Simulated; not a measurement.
# Simulated STM of 1T-BiSI, 2 layers, AB, part 2 of 3

Wanted: filled- and empty-state images of 1T-BiSI, 2 layers, AB.

Plane-wave DFT, PBE-D4, built-in PAW (the session's first sound run).

So far. Step 2 (Relaxation): The lattice constant a goes from 4.237 to 4.126 Å. Step 3 (Band densities for the images): Over the biases and setpoints the corrugation runs from 0.12 to 0.52 Å.

### 4. Another functional: hamiltonian.xc = "rpbe"

This step: plane-wave DFT, RPBE, built-in PAW; Tersoff-Hamann images, but for the change named below.

The geometry is kept and the functional is RPBE; other changes against the main runs: but for the change named below files and no dispersion term, which doesn't act on the electrons.

input.yaml reads:

```yaml
crystal:
  lattice:
    - [4.1262800455, 0.0, 0.0]
    - [-2.0631400228, 3.5734633425, 0.0]
    - [0.0, 0.0, 27.1458683355]
  atoms:
    - { symbol: I, position: [0.6666666667, 0.3333333333, 0.3131231573] }
    - { symbol: Bi, position: [0.0, 0.0, 0.3936512531] }
    - { symbol: S, position: [0.3333333333, 0.6666666667, 0.443565233] }
    - { symbol: I, position: [0.0, 0.0, 0.5564320303] }
    - { symbol: Bi, position: [0.3333333333, 0.6666666667, 0.6368765608] }
    - { symbol: S, position: [0.6666666667, 0.3333333333, 0.6868768427] }
kpoints:
  mp_grid: { grid: [18, 18, 1] }
hamiltonian:
  xc: rpbe
scf:
  occupations: { method: fermi_dirac, width: 0.05 }
  convergence: { dr2_threshold: 1.0e-09 }
  n_extra_bands: 13
efield:
  axis: 3
  dipole_correction: true
  ramp_position: 0.97
  ramp_width: 0.06
output:
  band_densities: [{ e_range: [-1.5, 0] }, { e_range: [0, 1.5] }]
  write_potential: true
  write_density: true
  volumetric_format: npy
```

Started as:

```bash
dft run input.yaml --threads 4 --pin off --max-ram 6144MiB --backend cpu --events-out ev --progress --plain --runs-dir out
```

Run time: 23 s. Hardware: 4 threads of Arm Neoverse V2, shared host; peak memory 1.3 GiB; 89 s of CPU time.

Numbers from this step:

| Quantity | Value |
| --- | --- |
| dipole along the normal | -0.06273 e·Å |
| decay constant at -1.5 V | 1.386 Å⁻¹ |
| decay constant at +1.5 V | 1.067 Å⁻¹ |
| step between the vacuum levels | 0.7698 eV |

Tip height over the top atom over a1 and a2. Constant current at the density 1.310e-05 e/Å^3, sample bias -1.5 V.

Ten even steps from '_' (3.24 Å) to '@' (3.72 Å), each cell a mean:
```
......::::::----========++++++++++++======------::::::......
..::::::::::::--------============----------::::::::::::....
::::::::::::::::::::::------------::::::::::::::::::::::::::
----::::::::::::::..............::::::::::::::::------------
------::::::::......................::::::--------========--
====----::::....______________....::::----========++++++====
++====--::::..______________....::----====++++++******++++++
++====--::::..____________....::--====++++******************
++++==--::::..__________..::----==++****################****
**++==--::::..______....::--==++++**######%%%%%%%%%%%%####**
**++==--::::..........::--==++****####%%%%%%%%%%%%%%%%%%##**
**++==--::::......::----==++**####%%%%@@@@@@@@@@@@@@%%%%##**
++++==--::::::::::----==++**####%%%%@@@@@@@@@@@@@@@@%%%%##**
++====--::::::::----==++**####%%%%@@@@@@@@@@@@@@@@%%%%####**
++==--::::::::----==++**####%%%%@@@@@@@@@@@@@@@@@@%%%%##****
==----::::::----==++++**##%%%%@@@@@@@@@@@@@@@@@@%%%%####**++
==--::::::::----==++**####%%%%@@@@@@@@@@@@@@@@%%%%####**++==
--::::::::::--==++++**####%%%%%%@@@@@@@@@@%%%%%%##****++==--
::::::::::----==++++**######%%%%%%%%%%%%%%%%####****++==----
::....::::----==++++****######%%%%%%########****++++==----::
......::::----====++++******##########******++++====--::::..
......::::----====++++++**************++++++====----::::....
```
Columns: a1 from 0 to 0.967; rows upwards: a2 from 0 to 0.967.

Tip height over the top atom over a1 and a2. Constant current at the density 7.297e-06 e/Å^3, sample bias +1.5 V.

Ten even steps from '_' (3.44 Å) to '@' (3.54 Å), each cell a mean:
```
______....::--==++++****############****++====--::....______
____....::--====++****############****++++==--::::....______
....::::--====++****##############****++====--::::..........
::::----==++++****################****++====----::::::....::
----====++++****################******++++==------::::::::--
====++++******########%%##########****++++========------====
++++******##########%%%%##########******++++++++======++++++
******##########%%%%%%%%##########************++++++++++****
############################################**********######
############################################################
##################################%%%%%%%%%%%%%%%%%%%%%%%%##
########************##########%%%%%%%%%%@@@@@@@@@@%%%%%%%%##
####********************######%%%%%%@@@@@@@@@@@@@@@@%%%%%%##
******++++++++++++******####%%%%%%@@@@@@@@@@@@@@@@%%%%%%####
++++++==========++++++****##%%%%@@@@@@@@@@@@@@@@%%%%####****
======--------====++++****##%%%%@@@@@@@@@@@@@@%%%%####**++++
------::::------====++****##%%%%@@@@@@@@@@@@%%%%##****++====
::::....::::::----==++****##%%%%@@@@@@@@%%%%####**++++==----
............::----==++****##%%%%%%%%%%%%%%####**++====--::::
________....::----==++****##%%%%%%%%%%####****++==----::....
________....::--====++**######%%%%%%####****++==--::::..____
________..::::--==++++**##############****++==----::..______
```
Columns: a1 from 0 to 0.967; rows upwards: a2 from 0 to 0.967.

The gap is 1.74 eV.

### 5. Another functional: hamiltonian.xc = "lda"

This step: plane-wave DFT, LDA, built-in PAW; Tersoff-Hamann images, but for the change named below.

The geometry is kept and the functional is LDA; other changes against the main runs: but for the change named below files and no dispersion term, which doesn't act on the electrons.

Changes to input.yaml since step 4:

```diff
@@ -15,3 +15,3 @@
 hamiltonian:
-  xc: rpbe
+  xc: lda
 scf:
```

Elapsed: 22 s, on 4 threads; peak memory 1.3 GiB.

This step gave:

* dipole along the normal: -0.05510 e·Å
* decay constant at -1.5 V: 1.428 Å⁻¹
* decay constant at +1.5 V: 1.121 Å⁻¹
* step between the vacuum levels: 0.6762 eV

Tip height over the top atom over a1 and a2. Constant current at the density 1.283e-05 e/Å^3, sample bias -1.5 V.

Ten even steps from '_' (3.24 Å) to '@' (3.71 Å), each cell a mean:
```
..::::::::------========++++++++++++========----::::::::::..
::::::::::::----------============------------::::::::::::::
::::::::::::::::::::--------------::::::::::::::::::::::::::
------::::::::::::::..........::::::::::::::::--------------
--------::::::......................::::::------============
====----::::....______________....::::----======++++++++++==
++====--::::..______________....::----====++++++********++++
++++==--::::..____________....::--====++++******************
++++==--::::..__________..::----==++****################****
**++==--::::..______....::--==++++**######%%%%%%%%%%%%####**
**++==--::::........::::--==++****####%%%%%%%%%%%%%%%%%%##**
**++==--::::......::----==++**####%%%%@@@@@@@@@@@@@@%%%%##**
**++==--::::::::::----==++**####%%%%@@@@@@@@@@@@@@@@%%%%##**
++====--::::::::----==++**####%%%%@@@@@@@@@@@@@@@@%%%%####**
++==----::::::----==++**####%%%%@@@@@@@@@@@@@@@@@@%%%%##****
==----::::::----==++++**##%%%%@@@@@@@@@@@@@@@@@@%%%%####**++
==--::::::::--====++**####%%%%@@@@@@@@@@@@@@@@%%%%####**++==
--::::::::----==++++**####%%%%%%@@@@@@@@@@%%%%%%##****++====
::::::::::----==++++**####%%%%%%%%%%%%%%%%%%####****++====--
::::::::::----==++++****########%%%%########****++++==----::
::..::::::----====++++******##########******++++====----::::
....::::::----====++++++**************++++++====----::::::..
```
Columns: a1 from 0 to 0.967; rows upwards: a2 from 0 to 0.967.

Tip height over the top atom over a1 and a2. Constant current at the density 9.869e-06 e/Å^3, sample bias +1.5 V.

Ten even steps from '_' (3.445 Å) to '@' (3.539 Å), each cell a mean:
```
______....::----==++******########****++++==--::::....______
____....::----==++++****########******++====--::::..________
......::----==++++****##########****++++==----::::......____
::::----====++++****############****++++==----::::::........
------====++++****##############****++++====----::::::::::::
======++++****##################****++++======--------------
++++++******####################******++++++================
**********######################**********++++++++++++++++++
****##############################**************************
############################################################
######################################%%%%%%%%%%%%%%%%%%####
####********************########%%%%%%%%@@@@@@@@@@%%%%%%####
##**********++++**********####%%%%%%@@@@@@@@@@@@@@%%%%%%####
****++++++++++++++++++****####%%%%@@@@@@@@@@@@@@@@%%%%####**
++++==============++++****####%%@@@@@@@@@@@@@@@@%%%%####**++
====------------====++****##%%%%@@@@@@@@@@@@@@%%%%##****++==
--::::::::::::----==++++**##%%%%@@@@@@@@@@@@%%%%##**++++==--
::........::::::--==++++**##%%%%%%@@@@@@%%%%####**++====--::
............::::--==++++**####%%%%%%%%%%%%##****++==----::..
________....::::--==++++**####%%%%%%%%####**++++==--::::..__
__________..::::--==++****##############**++++==--::....____
________....::--====++****##########****++++==--::::..______
```
Columns: a1 from 0 to 0.967; rows upwards: a2 from 0 to 0.967.

The gap is 1.58 eV.

### 6. Another functional: hamiltonian.xc = "hse06"

This step: plane-wave DFT, HSE06, built-in PAW; Tersoff-Hamann images, but for the change named below.

The geometry is kept and the functional is HSE06; other changes against the main runs: but for the change named below files, k-mesh 18×18×1 → 8×8×1 and no dispersion term, which doesn't act on the electrons.

Changes to input.yaml since step 5:

```diff
@@ -13,5 +13,5 @@
 kpoints:
-  mp_grid: { grid: [18, 18, 1] }
+  mp_grid: { grid: [8, 8, 1] }
 hamiltonian:
-  xc: lda
+  xc: hse06
 scf:
```

Run time: 2.6 min. Hardware: 4 threads; peak memory 4 GiB.

The gap is 2.35 eV, with the valence edge 6.99 eV and the conduction edge 4.64 eV under the upper vacuum level.

### 7. A changed input

This step: plane-wave DFT, PBE-D4, built-in PAW; Tersoff-Hamann images.

A run with a changed input: it repeats the earlier run that gave the images with kpoints.mp_grid.grid from [18, 18, 1] to [4, 4, 1]; its output block differs too.

Changes to input.yaml since step 6:

```diff
@@ -13,5 +13,6 @@
 kpoints:
-  mp_grid: { grid: [8, 8, 1] }
+  mp_grid: { grid: [4, 4, 1] }
 hamiltonian:
-  xc: hse06
+  xc: pbe
+  dispersion: d4
 scf:
```

Elapsed: 2.7 s, on 4 threads; peak memory 0.76 GiB.

```
                                      quantity  this run  earlier run  difference
                 dipole along the normal (e·Å)  -0.06106     -0.06136      3.1e-4
                decay constant at -1.5 V (Å⁻¹)     1.398        1.404     -0.0060
corrugation at -1.5 V, setpoint from 3.5 Å (Å)    0.4064       0.4924      -0.086
                decay constant at +1.5 V (Å⁻¹)     1.149        1.090       0.059
corrugation at +1.5 V, setpoint from 3.5 Å (Å)    0.2687       0.1185        0.15
```

What moves beyond 0.01 in its unit (for the dipole 0.5 % and 5e-5 e·Å, for corrugations under 0.1 Å a tenth of their size): corrugation at +1.5 V, setpoint from 3.5 Å (+0.15 Å), corrugation at -1.5 V, setpoint from 3.5 Å (-0.086 Å) and decay constant at +1.5 V (+0.0593 Å⁻¹).

The change shows in the results, which are not taken further.

(Continued in part 3 of 3.)

[Logs are printed without paths, hosts, clocks, repeated set-up lines and the standing remarks that a program may print on its own settings, such as how far it seeks lower states.]

[Hosts, paths, dates, database ids (printed as entryN), source tags and the programs' standing remarks are cut or masked in the printed files.]
